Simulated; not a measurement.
Entries from a set of simulations; values are calculated unless marked as measured.

```xyz
8
Lattice="4.366 0.000 0.000 -2.183 3.781 0.000 0.000 0.000 57.741" Properties=species:S:1:pos:R:3 subject="The stack of 1T-BiTeI under Bi2Te3 quintuple layer, shifted by a third of the diagonal under a gate" method="plane-wave DFT, PBE-D3(BJ), built-in PAW (and 1 further level or step)" program="unnamed code" settings_of_one_run="cutoff 420 eV, 30×30×1 k-mesh, Fermi-Dirac occupations, smearing width 0.05 eV, 2 layers, gates one, above, added electrons 0, PAW set soft 2, distance from the layer to a gate 4.5 Å" cost="10 runs, 69 min in all on 4 threads of Arm Neoverse V2, shared host (the runs of this entry)" notes="The program’s warnings: xc potential rough in thin density. Spin-orbit coupling is left out, which matters for the bands of elements this heavy." gap_with_uncharged_gates="0.681 eV" gate_voltage_at_6x1e13_holes_per_cm2="-4.33 V" gate_voltage_at_6x1e13_electrons_per_cm2="+4.18 V" total_capacitance_near_4x1e13_holes_per_cm2="2.44 µF/cm²"
I     2.183    1.260   21.850
Bi    0.000    0.000   23.923
Te    0.000    2.521   25.649
Te    2.183    1.260   28.350
Bi    0.000    0.000   30.088
Te    0.000    2.521   32.121
Bi    2.183    1.260   34.161
Te    0.000    0.000   35.891
```

[Logs are printed without paths, hosts, clocks, repeated set-up lines and the standing remarks that a program may print on its own settings, such as how far it seeks lower states.]

[Hosts, paths, dates, database ids (printed as entryN), source tags and the programs' standing remarks are cut or masked in the printed files.]

[Maps of the electrostatic potential energy from the program leave out the sawtooth potential of an applied field or a dipole correction, so their vacuum need not be flat; planar profiles and work functions include it.]
